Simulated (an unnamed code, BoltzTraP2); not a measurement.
# Strain and the band edges of Sr2SO (invented, alpha-NaFeO2 type)

What does a small strain do to the gap and valleys of Sr2SO (invented, alpha-NaFeO2 type)? The cell was relaxed beforehand at this level; its volume lies 1.5 % over that of the starting entry.

Calculated with the unnamed code; DFT PBE, scalar-relativistic, plane waves, PAW.

### 1. Starting point

Symmetry: R-3m, No. 166, trigonal system. The conventional cell has a = 3.959 Å, b = 3.959 Å, c = 19.694 Å, α = 90.00°, β = 90.00°, γ = 120.00°. Nearest to O lie 6 Sr at 2.70 Å. Nearest to S lie 6 Sr at 2.94 Å. Nearest to Sr lie 3 O at 2.70 Å and 3 S at 2.94 Å. Farther neighbours and most contacts between anions are not listed.

### 2. Tighter thresholds

The runs that follow take small differences, which need a base closer to rest than an ordinary relaxation gives.

input.yaml reads:

```yaml
crystal:
  lattice:
    - [1.9794680156, 1.1428463917, 6.564552342]
    - [-1.9794680156, 1.1428463917, 6.564552342]
    - [0.0, -2.2856927833, 6.564552342]
  atoms:
    - { symbol: O, position: [1.0, 0.0, 0.0] }
    - { symbol: S, position: [0.5, 0.5, 0.5] }
    - { symbol: Sr, position: [0.2603313032, 0.2603313032, 0.2603313032] }
    - { symbol: Sr, position: [0.7396686968, 0.7396686968, 0.7396686968] }
kpoints:
  mp_grid: { grid: [9, 9, 9] }
hamiltonian:
  xc: pbe
scf:
  occupations: { method: fixed }
output:
  forces: true
  stress: true
  eigenvalues: true
relax:
  adjacent_minimum: "off"
  f_tol: 0.001
  max_steps: 60
  cell: { stress_tol: 0.01 }
```

On the command line:

```sh
dft run input.yaml --threads 2 --pin off --max-ram 5120MiB --backend cpu --events-out ev --progress --plain --runs-dir out
```

Numbers of over 12 decimals in the logs are rounded to 6 here.

What it wrote:

```text
[...]
cell:  # Å, volume = 89.1031 Å³
    - [1.979468, 1.142846, 6.564552]
    - [-1.979468, 1.142846, 6.564552]
    - [0.0, -2.285693, 6.564552]
  atoms:
    - { symbol: O, position: [1.0, 0.0, 5.551115123125783e-17] }
    - { symbol: S, position: [0.5, 0.5, 0.5] }
    - { symbol: Sr, position: [0.2603313032, 0.2603313032, 0.2603313032] }
    - { symbol: Sr, position: [0.7396686968, 0.7396686968, 0.739669] }
[key lines of the parts left out:]
SCF converged after 6 iterations
Free energy (F): -8564.826178 eV
Fermi energy:    6.924942 eV
P = ⅓ Tr σ = -0.0026 GPa (-0.026 kbar)
```

Run time: 7.8 s. Hardware: 2 threads of Arm Neoverse V2, shared host; peak memory 0.43 GiB.

Little changed from the start: no atom moved by 0.005 Å and no cell edge by 0.1 %.

This step gave:

* free energy: -8564.8262 eV
* pressure: -0.002578 GPa
* energy per atom: -2141.2065 eV
* volume per atom: 22.28 Å³
* VBM k: 0, 0, 0
* CBM k: 0.1111, -0.4444, -0.4444
* gap on the ground-state mesh: 2.516 eV
* direct gap on the ground-state mesh: 2.940 eV

### 3. Curvature at the band edges

Central differences along 13 directions give the curvature at each extremum. Two step lengths are used, which the caption names.

input.yaml, the sections that differ from step 2:

```yaml
scf:
  occupations: { method: gaussian, width: 0.01 }
  n_extra_bands: 10
output:
  eigenvalues: true
  eigenstates:
    kpoints:
      - [0.0, -0.5, -0.5]
      - [0.002520337, -0.502520337, -0.5]
      - [0.001455117, -0.498544883, -0.502910234]
      - [0.008358248, -0.491641752, -0.491641752]
      - [0.002811071, -0.500753224, -0.502057847]
      - [0.000753224, -0.502811071, -0.497942153]
      - [0.007692321, -0.495871974, -0.494089826]
      - [-0.004128026, -0.507692321, -0.505910174]
      [... 151 more points cut here ...]
checkpoint:
  read: start.run
  write: ck
  compress: false
  write_wavefunctions: false
  write_every: 100000
# crystal, kpoints, hamiltonian: as in step 2
# relax: removed
```

What it wrote:

```text
Warning: checkpoint.read: basis.xc_grid differs: saved 2, current 1 (points along each axis for each point of the dense box; where the key is left out runs that use forces, runs that use the stress, dielectric runs by a finite field, finite-displacement phonons, runs of phonons.displacement_patterns under a GGA or a meta-GGA, phonons by method: dfpt, dielectric runs by the response, runs on support functions, runs on [...]
[...]
--- Band table (eV; the first three rows and the last of 85) ---
  k-point 0: bands = [... 12 lower, 5.4738, 6.5225, 6.9250, 6.9250, 9.9578, 11.6279, 11.7365, 11.7365, ... 6 higher]
  k-point 1: bands = [... 12 lower, 5.5035, 6.3413, 6.5400, 6.8342, 10.3139, 11.4741, 12.0122, 12.0342, ... 6 higher]
  k-point 2: bands = [... 12 lower, 5.5720, 5.7822, 6.2221, 6.6340, 10.8899, 11.1067, 12.2327, 12.7153, ... 6 higher]
  k-point 84: bands = [... 12 lower, 5.6144, 5.8380, 6.4801, 6.6478, 10.7741, 11.4616, 12.0435, 12.5636, ... 6 higher]
[key lines of the parts left out:]
SCF converged after 7 iterations
Free energy (F): -8564.826241 eV
Fermi energy:    8.182787 eV
```

Elapsed: 9 s, on 2 threads; peak memory 0.42 GiB; 18 s of CPU time.

This step gave:

| Item | Value |
| --- | --- |
| energy per atom | -2141.2066 eV |
| gap | 2.472 eV |
| least direct gap at the extrema | 2.902 eV |

Principal masses from central differences at 0.008 and 0.03 1/Å; none where several bands meet, where no mass tensor could be fitted or where the gap at the point is too small for a parabola. Band extrema:

```tsv
band	point	k1	k2	k3	valleys in the zone	degeneracy	E - E_VBM (eV)	direct gap there (eV)	m1 (m_e)	m2 (m_e)	m3 (m_e)	DOS mass of one valley (m_e)	conductivity mass (m_e)	non-parabolicity (1/eV)
conduction	F	0	-0.5	-0.5	3	1	2.472	2.902	0.334	0.379	1.33	0.553	0.47	-
conduction	Γ	0	0	0	1	1	3.033	3.033	0.295	0.367	0.367	0.342	0.34	-
valence	Γ	0	0	0	1	2	0	3.033	-	-	-	-	-	-
```

The refined gap is 2.472 eV, 44 meV under the value on the ground-state mesh, which misses an extremum.

### 4. Strained cell: uniform, +0.5 %

Uniform scaling of the cell gives the volume potentials and the stiffness against it.

The cell differs from the one that the last finished run ended in (a 6.951 → 6.986 Å, b 6.951 → 6.986 Å, c 6.951 → 6.986 Å).

input.yaml reads:

```yaml
crystal:
  lattice:
    - [1.9893653557, 1.1485606236, 6.5973751037]
    - [-1.9893653557, 1.1485606236, 6.5973751037]
    - [0.0, -2.2971212472, 6.5973751037]
  atoms:
    - { symbol: O, position: [1.0, 0.0, 0.0] }
    - { symbol: S, position: [0.5, 0.5, 0.5] }
    - { symbol: Sr, position: [0.2603313032, 0.2603313032, 0.2603313032] }
    - { symbol: Sr, position: [0.7396686968, 0.7396686968, 0.7396686968] }
kpoints:
  mp_grid: { grid: [6, 6, 6] }
hamiltonian:
  xc: pbe
scf:
  occupations: { method: gaussian, width: 0.01 }
  n_extra_bands: 8
output:
  forces: true
  stress: true
  eigenvalues: true
  eigenstates:
    kpoints:
      - [0.0, 0.5, 0.5]
      - [0.5, 0.0, 0.5]
      - [0.5, 0.5, 0.0]
      - [0.0, 0.0, 0.0]
      - [0.0, 0.0, 0.0]
  write_potential: true
  volumetric_format: npy
relax:
  adjacent_minimum: "off"
  f_tol: 0.002
  max_steps: 30
```

What it wrote:

```text
[...]
--- Relaxed structure (3 steps of the walk, 2 accepted, 0 SCFs on fresh bases) ---
  F+E_penalty+E_count = -8564.82200068 eV   max|allowed force component| = 2.209e-4 eV/Å
  atoms:
    - { symbol: O, position: [1.0, 5.551115123125783e-17, 0.0] }
    - { symbol: S, position: [0.5, 0.5, 0.500000] }
    - { symbol: Sr, position: [0.260202, 0.260202, 0.260202] }
    - { symbol: Sr, position: [0.739798, 0.739798, 0.739798] }
[key lines of the parts left out:]
SCF converged after 6 iterations
Free energy (F): -8564.822001 eV
Fermi energy:    8.012199 eV
P = ⅓ Tr σ = -0.8818 GPa (-8.818 kbar)
```

Wall time 5.5 s (2 threads); peak memory 0.38 GiB; 11 s of CPU time.

No atom moved by 0.005 Å in the relaxation.

From the run's Fermi level; bands 1 to 16 are filled. Levels at the listed points:

```tsv
k1	k2	k3	band 14 (eV)	band 15 (eV)	band 16 (eV)	band 17 (eV)	band 18 (eV)	band 19 (eV)
0	0.5	0.5	-2.451	-1.925	-1.677	1.25	4.489	4.569
0.5	0	0.5	-2.451	-1.925	-1.677	1.25	4.489	4.569
0.5	0.5	0	-2.451	-1.925	-1.677	1.25	4.489	4.569
0	0	0	-1.636	-1.25	-1.25	1.714	3.443	3.559
0	0	0	-1.636	-1.25	-1.25	1.714	3.443	3.559
```

The pressure is -0.88 GPa.

### 5. Strained cell: uniform, -0.5 %

The opposite sign, so that central differences cancel the even orders.

The cell differs from the one that the last finished run ended in (a 6.986 → 6.916 Å, b 6.986 → 6.916 Å, c 6.986 → 6.916 Å).

Edit input.yaml of step 4 so:

```diff
@@ -2,5 +2,5 @@
   lattice:
-    - [1.9893653557, 1.1485606236, 6.5973751037]
-    - [-1.9893653557, 1.1485606236, 6.5973751037]
-    - [0.0, -2.2971212472, 6.5973751037]
+    - [1.9695706755, 1.1371321597, 6.5317295803]
+    - [-1.9695706755, 1.1371321597, 6.5317295803]
+    - [0.0, -2.2742643194, 6.5317295803]
   atoms:
```

What it wrote:

```text
[...]
Crystal: 4 atoms, lattice volume = 87.773 Å³
Basis set: ecut = 420 eV, 1749 PW (Γ), FFT grids on a1−a2, a2, −a2+a3, exchange–correlation on 54×96×54 points (8 copies of the dense FFT grid, shifted against one another)
Bands: 24, of which v1, the nominal top of the filled ones, is band 16 counted from 1 (15 counted from 0)
Symmetry: 12 space group operations
[...]
--- Relaxed structure (3 steps of the walk, 2 accepted, 0 SCFs on fresh bases) ---
  F+E_penalty+E_count = -8564.82187057 eV   max|allowed force component| = 1.351e-4 eV/Å
  atoms:
    - { symbol: O, position: [1.0, -5.551115123125783e-17, 0.0] }
    - { symbol: S, position: [0.500000, 0.500000, 0.500000] }
    - { symbol: Sr, position: [0.260453, 0.260453, 0.260453] }
    - { symbol: Sr, position: [0.739547, 0.739547, 0.739547] }
[key lines of the parts left out:]
SCF converged after 6 iterations
Free energy (F): -8564.821871 eV
Fermi energy:    8.312513 eV
P = ⅓ Tr σ = 0.9470 GPa (9.470 kbar)
```

Run time: 5.3 s. Hardware: 2 threads; peak memory 0.37 GiB.

Hardly anything moved in the relaxation; the energy changed by under 0.2 meV an atom.

From the run's Fermi level; bands 1 to 16 are filled. Levels at the listed points:

```tsv
k1	k2	k3	band 14 (eV)	band 15 (eV)	band 16 (eV)	band 17 (eV)	band 18 (eV)	band 19 (eV)
0	0.5	0.5	-2.476	-1.924	-1.654	1.22	4.609	4.718
0.5	0	0.5	-2.476	-1.924	-1.654	1.22	4.609	4.718
0.5	0.5	0	-2.476	-1.924	-1.654	1.22	4.609	4.718
0	0	0	-1.64	-1.22	-1.22	1.882	3.492	3.592
0	0	0	-1.64	-1.22	-1.22	1.882	3.492	3.592
```

The pressure is 0.95 GPa.

### 6. Strained cell: along x, +0.5 %

A stretch along x gives the potentials and stresses for that axis.

Edit input.yaml of step 5 so:

```diff
@@ -2,5 +2,5 @@
   lattice:
-    - [1.9695706755, 1.1371321597, 6.5317295803]
-    - [-1.9695706755, 1.1371321597, 6.5317295803]
-    - [0.0, -2.2742643194, 6.5317295803]
+    - [1.9893653557, 1.1428463917, 6.564552342]
+    - [-1.9893653557, 1.1428463917, 6.564552342]
+    - [0.0, -2.2856927833, 6.564552342]
   atoms:
```

What it wrote:

```text
[...]
Crystal: 4 atoms, lattice volume = 89.549 Å³
Basis set: ecut = 420 eV, 1763 PW (Γ), FFT grids on a1−a2, a2, −a2+a3, exchange–correlation on 54×96×54 points (8 copies of the dense FFT grid, shifted against one another)
Bands: 24, of which v1, the nominal top of the filled ones, is band 16 counted from 1 (15 counted from 0)
Symmetry: 4 space group operations
[...]
--- Relaxed structure (3 steps of the walk, 3 accepted, 0 SCFs on fresh bases) ---
  F+E_penalty+E_count = -8564.82508508 eV   max|allowed force component| = 6.670e-4 eV/Å
  atoms:
    - { symbol: O, position: [1.000000, 0.0, -5.551115123125783e-17] }
    - { symbol: S, position: [0.500000, 0.500000, 0.5] }
    - { symbol: Sr, position: [0.259485, 0.259485, 0.261905] }
    - { symbol: Sr, position: [0.740515, 0.740515, 0.738095] }
[key lines of the parts left out:]
SCF converged after 6 iterations
Free energy (F): -8564.825085 eV
Fermi energy:    8.109132 eV
P = ⅓ Tr σ = -0.2958 GPa (-2.958 kbar)
```

Wall time 10 s (2 threads); peak memory 0.42 GiB; 20 s of CPU time.

Step by step:

```tsv
step	energy less that of the first step (eV)	largest force component (eV/Å)
1	0.0000	0.0163
2	0.0000	0.0335
3	-0.0001	0.0007
```

The run keeps the 4 symmetry operations that it works with, so distortions that break them were not tested.

The relaxed structure:

```xyz
4
Lattice="1.9894 1.1428 6.5646 -1.9894 1.1428 6.5646 0.0000 -2.2857 6.5646" Properties=species:S:1:pos:R:3 pbc="T T T"
O     1.9894    1.1428    6.5646
S     0.0000    0.0000    9.8468
Sr    0.0000   -0.0055    5.1261
Sr    0.0000    0.0055   14.5676
```

From the run's Fermi level; bands 1 to 16 are filled. Levels at the listed points:

```tsv
k1	k2	k3	band 14 (eV)	band 15 (eV)	band 16 (eV)	band 17 (eV)	band 18 (eV)	band 19 (eV)
0	0.5	0.5	-2.454	-1.922	-1.666	1.246	4.528	4.62
0.5	0	0.5	-2.454	-1.922	-1.666	1.246	4.528	4.62
0.5	0.5	0	-2.45	-1.915	-1.691	1.235	4.543	4.622
0	0	0	-1.63	-1.258	-1.235	1.777	3.464	3.543
0	0	0	-1.63	-1.258	-1.235	1.777	3.464	3.543
```

From the first step to the last the energy fell by 0.000 eV, and the largest move was 0.006 Å (Sr3 and 1 other atom alike).

### 7. Strained cell: along x, -0.5 %

The same strain reversed: the difference of the two runs gives the linear term.

Edit input.yaml of step 6 so:

```diff
@@ -2,4 +2,4 @@
   lattice:
-    - [1.9893653557, 1.1428463917, 6.564552342]
-    - [-1.9893653557, 1.1428463917, 6.564552342]
+    - [1.9695706755, 1.1428463917, 6.564552342]
+    - [-1.9695706755, 1.1428463917, 6.564552342]
     - [0.0, -2.2856927833, 6.564552342]
```

What it wrote:

```text
[...]
Crystal: 4 atoms, lattice volume = 88.658 Å³
Basis set: ecut = 420 eV, 1751 PW (Γ), FFT grids on a1−a2, a2, −a2+a3, exchange–correlation on 54×96×54 points (8 copies of the dense FFT grid, shifted against one another)
Bands: 24, of which v1, the nominal top of the filled ones, is band 16 counted from 1 (15 counted from 0)
Symmetry: 4 space group operations
[...]
--- Relaxed structure (4 steps of the walk, 4 accepted, 0 SCFs on fresh bases) ---
  F+E_penalty+E_count = -8564.82506360 eV   max|allowed force component| = 8.639e-6 eV/Å
  atoms:
    - { symbol: O, position: [1.0, 5.551115123125783e-17, 5.551115123125783e-17] }
    - { symbol: S, position: [0.500000, 0.500000, 0.500000] }
    - { symbol: Sr, position: [0.261158, 0.261158, 0.258757] }
    - { symbol: Sr, position: [0.738842, 0.738842, 0.741243] }
[key lines of the parts left out:]
SCF converged after 6 iterations
Free energy (F): -8564.825064 eV
Fermi energy:    8.219342 eV
P = ⅓ Tr σ = 0.3079 GPa (3.079 kbar)
```

Elapsed: 13 s, on 2 threads; peak memory 0.42 GiB; 26 s of CPU time.

The steps of the relaxation:

```tsv
step	energy less that of the first step (eV)	largest force component (eV/Å)
1	0.0000	0.0163
2	0.0000	0.0242
3	-0.0001	0.0045
4	-0.0001	0.0000
```

The run keeps the 4 symmetry operations that it works with, so distortions that break them were not tested.

Final coordinates:

```xyz
4
Lattice="1.9696 1.1428 6.5646 -1.9696 1.1428 6.5646 0.0000 -2.2857 6.5646" Properties=species:S:1:pos:R:3 pbc="T T T"
O     1.9696    1.1428    6.5646
S     0.0000    0.0000    9.8468
Sr    0.0000    0.0055    5.1274
Sr    0.0000   -0.0055   14.5663
```

From the run's Fermi level; bands 1 to 16 are filled. Levels at the listed points:

```tsv
k1	k2	k3	band 14 (eV)	band 15 (eV)	band 16 (eV)	band 17 (eV)	band 18 (eV)	band 19 (eV)
0	0.5	0.5	-2.481	-1.934	-1.672	1.219	4.562	4.66
0.5	0	0.5	-2.481	-1.934	-1.672	1.219	4.562	4.66
0.5	0.5	0	-2.486	-1.94	-1.646	1.23	4.548	4.659
0	0	0	-1.652	-1.243	-1.219	1.81	3.462	3.562
0	0	0	-1.652	-1.243	-1.219	1.81	3.462	3.562
```

First to last step the energy falls by 0.000 eV; the largest move, 0.006 Å, is that of Sr3 and 1 other atom alike.

(Part 1 of 2 ends here.)

[Launcher and loader lines and one remark on files are left out of these logs.]

[Logs are printed without paths, hosts, clocks, repeated set-up lines and the standing remarks that a program may print on its own settings, such as how far it seeks lower states.]

[Hosts, paths, dates, database ids (printed as entryN), source tags and the programs' standing remarks are cut or masked in the printed files.]
